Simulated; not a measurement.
# SiC/Hf: a contact from a semiconductor to a metal, part 4 of 5

Wanted: barrier heights, local density of states and T(E) for SiC/Hf. The semiconductor is SiC zinc blende(111), undoped, with its far face capped by hydrogen, and the metal is Hf hcp(0001), with SiC wurtzite(0001) between them (whole bilayers). After relaxation the nearest pair at the metal is Hf–Si at 2.89 Å, along the normal. The common net has a side of 3.09 Å, which strains the semiconductor by -0.2 %, the layer between by +0.0 % and the metal by -3.4 %, against typed lattice constants near PBE's. The first steps treat the bulk crystals alone.

PBE DFT, plane waves, PAW files (the session's first sound run).

So far. Step 4 (Relaxing the interfaces): The largest force component on a free atom ends at 0.0013 eV/Å. At one or more of this run's solves the program warned of density in the dipole ramp over its bound, where dipole, forces and levels can be off. Step 5 (The contact's transmission, atomic planes in the …): The semiconductor's channels close between -0.85 and +0.55 eV. In the worse lead the potential repeats within 6.9 meV, which the program lets pass.

**6. T(E) from the semiconductor into the metal, atomic planes in the barrier 16, gap between the electrodes 23.23 Å**

Level of this step: PBE DFT, plane waves, PAW files; ballistic transmission by layer matching between semi-infinite leads.

System of this step: SiC/Hf. The cell holds 43 atoms: 15 C, 15 Si, 12 Hf and 1 H. Its edges and angles: a = 3.090 Å, b = 3.090 Å, c = 82.764 Å, α = 90.0°, β = 90.0°, γ = 120.0°. Regions: left electrode, 14 atoms (7 C and 7 Si); barrier, 16 atoms (8 C and 8 Si); right electrode, 12 atoms (12 Hf). Vacuum lies along c.

A thicker layer between them.

File input.yaml:

```yaml
crystal:
  lattice:
    - [3.09, 0.0, 0.0]
    - [-1.545, 2.6760184977, 0.0]
    - [0.0, 0.0, 82.7635852307]
  atoms:
    - { symbol: C, position: [0.66666667, 0.33333333, 0.097869129] }
    - { symbol: Si, position: [0.0, 0.0, 0.1055193026] }
    - { symbol: C, position: [0.0, 0.0, 0.1284340626] }
    - { symbol: Si, position: [0.33333333, 0.66666667, 0.1360842362] }
    - { symbol: C, position: [0.33333333, 0.66666667, 0.1589989962] }
    - { symbol: Si, position: [0.66666667, 0.33333333, 0.1666491698] }
    - { symbol: C, position: [0.66666667, 0.33333333, 0.1895639298] }
    - { symbol: Si, position: [0.0, 0.0, 0.1972141033] }
    - { symbol: C, position: [0.0, 0.0, 0.2201288634] }
    - { symbol: Si, position: [0.33333333, 0.66666667, 0.2277790369] }
    - { symbol: C, position: [0.33333333, 0.66666667, 0.250693797] }
    - { symbol: Si, position: [0.66666667, 0.33333333, 0.2583439705] }
    - { symbol: C, position: [0.66666667, 0.33333333, 0.2812503683] }
    - { symbol: Si, position: [0.0, 0.0, 0.2889043032] }
    - { symbol: C, position: [0.0, 0.0, 0.3118094151] }
    - { symbol: Si, position: [0.33333333, 0.66666667, 0.3195200427] }
    - { symbol: C, position: [0.33333333, 0.66666667, 0.3424875977] }
    - { symbol: Si, position: [0.0, 0.0, 0.3501946142] }
    - { symbol: C, position: [0.0, 0.0, 0.3731574775] }
    - { symbol: Si, position: [0.33333333, 0.66666667, 0.380877236] }
    - { symbol: C, position: [0.33333333, 0.66666667, 0.4038860982] }
    - { symbol: Si, position: [0.0, 0.0, 0.4115931146] }
    - { symbol: C, position: [0.0, 0.0, 0.434555978] }
    - { symbol: Si, position: [0.33333333, 0.66666667, 0.4422757364] }
    - { symbol: C, position: [0.33333333, 0.66666667, 0.4652845986] }
    - { symbol: Si, position: [0.0, 0.0, 0.4729916151] }
    - { symbol: C, position: [0.0, 0.0, 0.4959544785] }
    - { symbol: Si, position: [0.33333333, 0.66666667, 0.5036742369] }
    - { symbol: C, position: [0.33333333, 0.66666667, 0.5266830991] }
    - { symbol: Si, position: [0.0, 0.0, 0.5347093825] }
    - { symbol: Hf, position: [0.0, 0.0, 0.5695832788] }
    - { symbol: Hf, position: [0.66666667, 0.33333333, 0.6010779501] }
    - { symbol: Hf, position: [0.0, 0.0, 0.6322546652] }
    - { symbol: Hf, position: [0.66666667, 0.33333333, 0.6637176736] }
    - { symbol: Hf, position: [0.0, 0.0, 0.6951806819] }
    - { symbol: Hf, position: [0.66666667, 0.33333333, 0.7266436903] }
    - { symbol: Hf, position: [0.0, 0.0, 0.7581066986] }
    - { symbol: Hf, position: [0.66666667, 0.33333333, 0.789569707] }
    - { symbol: Hf, position: [0.0, 0.0, 0.8210327153] }
    - { symbol: Hf, position: [0.66666667, 0.33333333, 0.8524957237] }
    - { symbol: Hf, position: [0.0, 0.0, 0.883958732] }
    - { symbol: Hf, position: [0.66666667, 0.33333333, 0.9154217404] }
    - { symbol: H, position: [0.66666667, 0.33333333, 0.0845782596] }
kpoints:
  mp_grid: { grid: [12, 12, 1] }
scf:
  occupations: { method: fermi_dirac, width: 0.1 }
  max_iter: 150
hamiltonian:
  xc: pbe
efield:
  axis: 3
  dipole_correction: true
output:
  transmission:
    kmesh: [18, 18]
    e_range: [-2.5, 2.5]
    de: 0.05
    leads: [[5, 7], [36, 38]]
  dos: { projected: true, e_range: [-6, 5], de: 0.05 }
  write_potential: true
  write_density: true
  volumetric_format: npy
```

Launch:

```bash
dft run input.yaml --threads 8 --pin off --max-ram 16384MiB --backend cpu --events-out ev --progress --plain --runs-dir out
```

Numbers of over 12 decimals in the logs are rounded to 6 here.

The program printed:

```text
[...]
Crystal: 43 atoms, lattice volume = 684.364 Å³
Basis set: ecut = 420 eV, 13285 PW (Γ)
Bands: 260, of which v1, the nominal top of the filled ones, is band 217 counted from 1 (216 counted from 0)
Symmetry: 6 space group operations
[...]
k-points: 19 of 144 (time reversal used)
[...]
SCF iter   1: F=—  HF=-201978.126568 eV  |F-HF|=—  |Δ(HF+E_count)|=         —  Δρ=1.32e-2  dr2=4.39e2  ethr=1.77e-3  p=-0.027 e·Å  D=-7.09e-3 V/Å  ΔV_dip=0.59 eV  dr2_dipole=2.89e2  V_vac-E_F(+/−)=3.99/3.80 eV  ⟨swp⟩=7.1  Hψ=21030  notcnv=0  defer=165
[...]
SCF iter  22: F=-201977.240080 eV  HF=-201977.240080 eV  |F-HF|=1.09e-8  |Δ(HF+E_count)|=   8.82e-9  Δρ=1.44e-6  dr2=2.02e-8  ethr=2.31e-11  p=-0.058 e·Å  D=-1.54e-2 V/Å  ΔV_dip=1.28 eV  dr2_dipole=2.04e-10  V_vac-E_F(+/−)=3.88/3.03 eV  ⟨swp⟩=14.8  Hψ=15480  notcnv=0
[...]
SCF 1 converged in 22 iterations: F = -201977.240080 eV  dr2 = 2.02e-8
[...]
transmission: 286 of 2775 steps passed
transmission: 556 of 2775 steps passed
[...]
transmission: 2775 of 2775 steps passed
[...]
SCF converged after 22 iterations
Free energy (F): -201977.240080 eV
[...]
Internal energy: -201976.788745 eV  (E = F + TS)
E sigma→0 (E₀):  -201977.014412 eV
Entropy (-TS):   -0.451335 eV (-10.496 meV/atom)
Fermi energy:    12.022888 eV
Dipole field:    D = -0.015437 V/Å  (p = -0.058382 e·Å, saw-weighted, corrected)
Work function:   Φ+ = 3.8815 eV (in doubt: plateau slope 2.6e0 eV/Å)   Φ− = 3.0286 eV (in doubt: plateau slope 3.9e-2 eV/Å)
[...]
--- Band table (eV; the first three rows and the last of 19) ---
  k-point 0: bands = [... 213 lower, 12.3907, 12.6120, 12.7883, 12.8877, 13.2875, 13.2875, 13.2944, 13.2944, ... 39 higher]
  k-point 1: bands = [... 213 lower, 12.4018, 12.5995, 12.6772, 12.6854, 13.0166, 13.0387, 13.1089, 13.1555, ... 39 higher]
  k-point 2: bands = [... 213 lower, 12.1204, 12.1751, 12.2664, 12.3617, 12.4534, 12.5236, 12.6887, 12.8047, ... 39 higher]
  k-point 18: bands = [... 213 lower, 10.7807, 11.1090, 11.9296, 11.9426, 11.9621, 11.9819, 12.0342, 12.0461, ... 39 higher]
--- Transmission ---
  basis      : 73 plane waves across, 75 finite elements along
  points     : 37, standing for a mesh of 18 x 18
[...]
channels       : 0.000000e0 a spin
[...]
slowest decay  : 0.1047 /Å at (0.5000, 0.0000)
[...]
channels       : 6.296296e-1 a spin
[...]
slowest decay  : 0.0532 /Å at (0.2222, 0.0000)
  junction   : crystal 0 to crystal 1, 19.48 to 59.54 Å
    transmission   : 0.000000e0 a spin
[...]
```

Wall time 3.8 min (8 threads of Intel Xeon at 2.70GHz, shared host); peak memory 8 GiB.

This step gave:

```yaml
free_energy: -201977.2401 eV
fermi_energy: 12.02 eV
potential_step_in_the_lower_lead: 10.4 meV
```

One spin. Transmission, zone mean against energy, zero at the Fermi level:

```csv
energy (eV),"transmission, zone mean"
-2.400,0.196
-2.200,0.0579
-2.000,0.0173
-1.800,3.5e-4
-1.600,0
-1.400,0
-1.200,0
-1.000,0
-0.800,0
-0.600,0
-0.400,0
-0.200,0
0.000,0
0.200,0
0.400,0
0.600,0
0.800,4.4e-6
1.000,3.7e-5
1.200,4.4e-5
1.400,8.3e-5
1.600,8.4e-5
1.800,2.6e-5
2.000,7.4e-4
2.200,0.00554
2.400,0.00526
```

One spin. Table of open channels, zone mean by energy, zero at the Fermi level:

```csv
energy (eV),lower lead,upper lead
-2.50,1.37,0.667
-2.35,1.17,0.620
-2.25,1.05,0.583
-2.10,0.824,0.627
-1.95,0.657,0.590
-1.80,0.472,0.552
-1.70,0.435,0.478
-1.55,0.306,0.676
-1.40,0.157,0.719
-1.30,0.0833,0.941
-1.15,0,1.12
-1.00,0,1.25
-0.90,0,1.27
-0.75,0,1.34
-0.60,0,1.01
-0.45,0,0.491
-0.35,0,0.537
-0.20,0,0.451
-0.05,0,0.648
0.00,0,0.630
0.05,0,0.667
0.20,0.00926,1.04
0.35,0.0278,1.26
0.45,0.0648,1.13
0.60,0.0648,1.26
0.75,0.120,1.20
0.90,0.176,1.21
1.00,0.176,0.991
1.15,0.213,0.935
1.30,0.306,0.735
1.40,0.306,0.710
1.55,0.343,0.719
1.70,0.361,0.830
1.80,0.472,0.812
1.95,0.509,0.985
2.10,0.565,0.997
2.25,0.602,1.15
2.35,0.639,1.11
2.50,0.639,1.05
```

Projected DOS an atom over height of the atomic layer and energy from the Fermi level. Layers: H C Si C Si C Si C Si C Si C Si C Si C Si C Si C Si C Si C Si C Si C Si C Si Hf Hf Hf Hf Hf Hf Hf Hf Hf Hf Hf Hf; projections on atoms miss part of the total, and the computed bands can run out at the top of the range; a column is the mean of 3 neighbouring layers, the last of those left over.

Values in states/eV, 22 rows by 15 columns, each cell a mean:
```
0.12 0.10 0.13 0.11 0.14 0.13 0.15 0.12 0.17 0.15 0.37 0.39 0.37 0.41 0.30
0.25 0.26 0.32 0.26 0.31 0.27 0.38 0.32 0.36 0.27 0.71 0.69 0.70 0.66 0.83
0.25 0.32 0.38 0.32 0.33 0.25 0.25 0.19 0.24 0.22 0.59 0.55 0.55 0.60 1.17
0.19 0.17 0.22 0.20 0.25 0.24 0.31 0.26 0.34 0.21 0.54 0.68 0.67 0.71 1.21
0.16 0.15 0.16 0.13 0.17 0.23 0.31 0.25 0.23 0.09 0.47 0.64 0.67 0.67 1.06
0.07 0.12 0.15 0.13 0.15 0.14 0.16 0.07 0.05 0.01 0.60 0.88 0.87 0.99 1.19
0.03 0.08 0.08 0.08 0.09 0.08 0.05 0.02 0.01 0.01 0.57 1.01 0.98 0.99 0.75
0.02 0.05 0.06 0.05 0.07 0.03 0.00 0.00 0.00 0.02 0.81 1.12 1.12 1.05 0.92
0.01 0.03 0.05 0.04 0.05 0.02 0.00 0.00 0.00 0.03 0.99 1.52 1.50 1.48 1.76
0.00 0.00 0.00 0.00 0.00 0.00 0.00 0.00 0.01 0.06 1.28 1.28 1.36 1.25 1.92
0.00 0.00 0.00 0.00 0.00 0.00 0.00 0.00 0.01 0.07 0.70 0.69 0.61 0.71 1.71
0.00 0.00 0.00 0.00 0.00 0.00 0.00 0.03 0.06 0.26 0.85 1.36 1.41 1.36 1.14
0.07 0.07 0.04 0.07 0.04 0.09 0.08 0.18 0.13 0.34 1.05 1.13 1.12 1.18 1.34
0.18 0.26 0.19 0.31 0.17 0.26 0.18 0.37 0.28 0.40 0.50 0.71 0.74 0.66 0.59
0.26 0.52 0.36 0.52 0.35 0.48 0.34 0.58 0.44 0.55 0.62 0.89 0.87 0.90 0.68
0.35 0.66 0.42 0.60 0.45 0.67 0.53 0.81 0.61 0.64 0.66 0.76 0.75 0.80 0.75
0.31 0.60 0.43 0.60 0.44 0.63 0.51 0.55 0.44 0.63 0.52 0.68 0.69 0.67 0.50
0.35 0.64 0.49 0.60 0.45 0.60 0.48 0.61 0.43 0.51 0.42 0.61 0.62 0.57 0.34
0.30 0.60 0.48 0.59 0.48 0.55 0.37 0.44 0.34 0.41 0.27 0.25 0.26 0.25 0.26
0.33 0.51 0.38 0.49 0.40 0.45 0.34 0.43 0.32 0.41 0.23 0.24 0.24 0.23 0.20
0.32 0.37 0.33 0.38 0.35 0.39 0.32 0.34 0.28 0.35 0.17 0.12 0.12 0.11 0.14
0.37 0.32 0.32 0.38 0.32 0.34 0.27 0.34 0.32 0.31 0.16 0.13 0.13 0.14 0.11
```
Columns: height of the atomic layer (Å) from 7.94 to 75.8 (not evenly spaced); rows upwards: energy from the Fermi level (eV) from -6 to 5.

The semiconductor's channels close between -1.25 and +0.20 eV. In the worse lead the potential repeats within 10 meV, which the program lets pass. At one or more of this run's solves the program warned of density in the dipole ramp over its bound, where dipole, forces and levels can be off.

**7. The first cell with another functional, cutoff 500 eV**

This step: r2SCAN DFT, plane waves, PAW files; ballistic transmission by layer matching between semi-infinite leads.

System of this step: SiC/Hf. The cell holds 35 atoms: 11 C, 11 Si, 12 Hf and 1 H. Cell: a = 3.090 Å, b = 3.090 Å, c = 72.600 Å, α = 90.0°, β = 90.0°, γ = 120.0°. Regions: left electrode, 14 atoms (7 C and 7 Si); barrier, 8 atoms (4 C and 4 Si); right electrode, 12 atoms (12 Hf). Vacuum lies along c.

r2SCAN opens the gap somewhat, so the first cell is run again with it to see how the barriers share the change.

File input.yaml:

```yaml
crystal:
  lattice:
    - [3.09, 0.0, 0.0]
    - [-1.545, 2.6760184977, 0.0]
    - [0.0, 0.0, 72.6004651775]
  atoms:
    - { symbol: C, position: [0.66666667, 0.33333333, 0.1115695331] }
    - { symbol: Si, position: [0.0, 0.0, 0.1202906313] }
    - { symbol: C, position: [0.0, 0.0, 0.1464131595] }
    - { symbol: Si, position: [0.33333333, 0.66666667, 0.1551342578] }
    - { symbol: C, position: [0.33333333, 0.66666667, 0.1812567859] }
    - { symbol: Si, position: [0.66666667, 0.33333333, 0.1899778842] }
    - { symbol: C, position: [0.66666667, 0.33333333, 0.2161004123] }
    - { symbol: Si, position: [0.0, 0.0, 0.2248215106] }
    - { symbol: C, position: [0.0, 0.0, 0.2509440387] }
    - { symbol: Si, position: [0.33333333, 0.66666667, 0.259665137] }
    - { symbol: C, position: [0.33333333, 0.66666667, 0.2857876651] }
    - { symbol: Si, position: [0.66666667, 0.33333333, 0.2945087634] }
    - { symbol: C, position: [0.66666667, 0.33333333, 0.3206217587] }
    - { symbol: Si, position: [0.0, 0.0, 0.3293471448] }
    - { symbol: C, position: [0.0, 0.0, 0.3554586743] }
    - { symbol: Si, position: [0.33333333, 0.66666667, 0.3642486893] }
    - { symbol: C, position: [0.33333333, 0.66666667, 0.3904314031] }
    - { symbol: Si, position: [0.0, 0.0, 0.3992173015] }
    - { symbol: C, position: [0.0, 0.0, 0.4253946668] }
    - { symbol: Si, position: [0.33333333, 0.66666667, 0.434195091] }
    - { symbol: C, position: [0.33333333, 0.66666667, 0.4604248943] }
    - { symbol: Si, position: [0.0, 0.0, 0.4695747529] }
    - { symbol: Hf, position: [0.0, 0.0, 0.5093305408] }
    - { symbol: Hf, position: [0.66666667, 0.33333333, 0.545234056] }
    - { symbol: Hf, position: [0.0, 0.0, 0.5807751055] }
    - { symbol: Hf, position: [0.66666667, 0.33333333, 0.6166425254] }
    - { symbol: Hf, position: [0.0, 0.0, 0.6525099454] }
    - { symbol: Hf, position: [0.66666667, 0.33333333, 0.6883773653] }
    - { symbol: Hf, position: [0.0, 0.0, 0.7242447853] }
    - { symbol: Hf, position: [0.66666667, 0.33333333, 0.7601122052] }
    - { symbol: Hf, position: [0.0, 0.0, 0.7959796252] }
    - { symbol: Hf, position: [0.66666667, 0.33333333, 0.8318470451] }
    - { symbol: Hf, position: [0.0, 0.0, 0.8677144651] }
    - { symbol: Hf, position: [0.66666667, 0.33333333, 0.903581885] }
    - { symbol: H, position: [0.66666667, 0.33333333, 0.096418115] }
kpoints:
  mp_grid: { grid: [12, 12, 1] }
scf:
  occupations: { method: fermi_dirac, width: 0.1 }
  max_iter: 150
hamiltonian:
  xc: r2scan
efield:
  axis: 3
  dipole_correction: true
output:
  transmission:
    kmesh: [18, 18]
    e_range: [-2.5, 2.5]
    de: 0.05
    leads: [[5, 7], [28, 30]]
  dos: { projected: true, e_range: [-6, 5], de: 0.05 }
  write_potential: true
  write_density: true
  volumetric_format: npy
```

The program printed:

```text
[...]
Crystal: 35 atoms, lattice volume = 600.326 Å³
Basis set: ecut = 500 eV, 15373 PW (Γ), exchange–correlation on 96×96×2160 points (64 copies of the dense FFT grid, shifted against one another)
Bands: 241, of which v1, the nominal top of the filled ones, is band 201 counted from 1 (200 counted from 0)
Symmetry: 6 space group operations
[...]
k-points: 19 of 144 (time reversal used)
[...]
SCF iter   1: F=—  HF=-198614.657488 eV  |F-HF|=—  |Δ(HF+E_count)|=         —  Δρ=1.27e-2  dr2=1.51e2  dr2_τ=2.25e0  ethr=1.77e-3  p=-0.068 e·Å  D=-2.05e-2 V/Å  ΔV_dip=1.49 eV  dr2_dipole=2.22e1  V_vac-E_F(+/−)=4.62/3.26 eV  ⟨swp⟩=6.6  Hψ=19146  notcnv=0  defer=135
[...]
SCF iter  21: F=-198614.603500 eV  HF=-198614.603500 eV  |F-HF|=2.25e-8  |Δ(HF+E_count)|=   5.09e-9  Δρ=1.68e-6  dr2=4.07e-8  dr2_τ=4.42e-10  ethr=2.49e-11  p=-0.046 e·Å  D=-1.39e-2 V/Å  ΔV_dip=1.01 eV  dr2_dipole=3.45e-9  V_vac-E_F(+/−)=4.35/3.48 eV  ⟨swp⟩=14.2  Hψ=15522  notcnv=0
[...]
SCF 1 converged in 21 iterations: F = -198614.603500 eV  dr2 = 4.07e-8
[...]
transmission: 199 of 1924 steps passed
transmission: 391 of 1924 steps passed
[...]
transmission: 1924 of 1924 steps passed
[...]
SCF converged after 21 iterations
Free energy (F): -198614.603500 eV
[...]
Internal energy: -198614.213632 eV  (E = F + TS)
E sigma→0 (E₀):  -198614.408566 eV
Entropy (-TS):   -0.389868 eV (-11.139 meV/atom)
Fermi energy:    12.052097 eV
Dipole field:    D = -0.013822 V/Å  (p = -0.045857 e·Å, saw-weighted, corrected)
Work function:   Φ+ = 4.3442 eV (in doubt: plateau slope 9.8e-1 eV/Å)   Φ− = 3.4861 eV (in doubt: plateau slope 1.2e-2 eV/Å)
[...]
--- Band table (eV; the first three rows and the last of 19) ---
  k-point 0: bands = [... 197 lower, 12.4810, 12.7344, 12.9305, 13.0399, 13.4665, 13.4665, 13.4730, 13.4730, ... 36 higher]
  k-point 1: bands = [... 197 lower, 12.5034, 12.7290, 12.8206, 12.8312, 13.1713, 13.1927, 13.2665, 13.3125, ... 36 higher]
  k-point 2: bands = [... 197 lower, 12.2135, 12.2751, 12.3700, 12.4728, 12.5488, 12.6358, 12.8020, 12.9332, ... 36 higher]
  k-point 18: bands = [... 197 lower, 10.6930, 11.0878, 11.8454, 11.8509, 11.9049, 11.9127, 12.0128, 12.0227, ... 36 higher]
--- Transmission ---
  basis      : 85 plane waves across, 52 finite elements along
  points     : 37, standing for a mesh of 18 x 18
[...]
channels       : 0.000000e0 a spin
[...]
slowest decay  : 0.2023 /Å at (0.0000, 0.0000)
[...]
channels       : 6.111111e-1 a spin
[...]
slowest decay  : 0.0491 /Å at (0.2222, 0.0000)
  junction   : crystal 0 to crystal 1, 19.48 to 49.37 Å
    transmission   : 0.000000e0 a spin
[...]
```

Run time: 4.9 min. Hardware: 8 threads; peak memory 9.1 GiB; 36 min of CPU time.

Numbers from this step:

| Item | Value |
| --- | --- |
| free energy | -198614.6035 eV |
| Fermi energy | 12.05 eV |
| channels of the upper lead | 0.6111 |
| potential step in the lower lead | 3.6 meV |
| potential step in the upper lead | 7 meV |

One spin. Table of transmission, zone mean by energy, zero at the Fermi level:

```csv
energy (eV),"transmission, zone mean"
-2.50,0.200
-2.35,0.0844
-2.15,0.0311
-2.00,0.00779
-1.80,0.00234
-1.65,6.3e-4
-1.45,0.00102
-1.35,0.00133
-1.30,4.0e-4
-1.15,0.00198
-1.10,0.00156
-0.95,0
-0.80,0
-0.60,0
-0.45,0
-0.25,0
-0.10,0
0.00,0
0.10,0
0.25,0
0.45,0
0.60,0
0.80,0
0.95,8.1e-5
1.10,5.8e-4
1.30,0.00313
1.35,0.00403
1.45,5.7e-4
1.65,2.2e-4
1.80,1.8e-4
2.00,3.7e-4
2.15,6.3e-4
2.35,0.00123
2.50,0.00241
```

One spin. Open channels, zone mean against energy, zero at the Fermi level:

```csv
energy (eV),lower lead,upper lead
-2.50,1.52,0.602
-2.35,1.37,0.602
-2.25,1.37,0.602
-2.10,1.17,0.552
-1.95,0.972,0.552
-1.80,0.769,0.515
-1.70,0.676,0.522
-1.55,0.565,0.701
-1.40,0.472,0.867
-1.30,0.306,1.05
-1.15,0.231,1.29
-1.00,0.120,1.36
-0.90,0.00617,1.18
-0.75,0,1.12
-0.60,0,0.611
-0.45,0,0.537
-0.35,0,0.543
-0.20,0,0.463
-0.05,0,0.667
0.00,0,0.611
0.05,0,0.611
0.20,0,0.886
0.35,0,1.34
0.45,0,1.30
0.60,0,1.41
0.75,0,1.27
0.90,0.00926,1.36
1.00,0.0278,1.10
1.15,0.0648,0.843
1.30,0.102,0.639
1.40,0.120,0.688
1.55,0.139,0.636
1.70,0.176,0.701
1.80,0.213,0.867
1.95,0.306,0.738
2.10,0.306,0.966
2.25,0.343,0.886
2.35,0.343,1.13
2.50,0.435,1.07
```

Projected DOS an atom over height of the atomic layer and energy from the Fermi level. Layers: H C Si C Si C Si C Si C Si C Si C Si C Si C Si C Si C Si Hf Hf Hf Hf Hf Hf Hf Hf Hf Hf Hf Hf; projections on atoms miss part of the total, and the computed bands can run out at the top of the range; a column is the mean of 3 neighbouring layers, the last of those left over.

Ten even steps from '0' (0.00 states/eV) to '9' (1.54 states/eV), each cell a mean:
```
111111133334
112121134445
100011123336
000011124445
000000013445
000000016567
000000016664
000000026666
000000029999
000000057778
000000013337
000000047777
000101157778
121212134444
132323225554
232324335545
132323334443
243323223333
132322222221
232323221111
121211111110
222222210000
```
Columns: height of the atomic layer (Å) from 7.94 to 64.3 (not evenly spaced); rows upwards: energy from the Fermi level (eV) from -6 to 5.05.

The semiconductor's channels close between -0.90 and +0.85 eV. In the worse lead the potential repeats within 7 meV, which the program lets pass. At one or more of this run's solves the program warned of density in the dipole ramp over its bound, where dipole, forces and levels can be off.

(Continued in part 5 of 5.)

[Logs are printed without paths, hosts, clocks, repeated set-up lines and the standing remarks that a program may print on its own settings, such as how far it seeks lower states.]

[Hosts, paths, dates, database ids (printed as entryN), source tags and the programs' standing remarks are cut or masked in the printed files.]
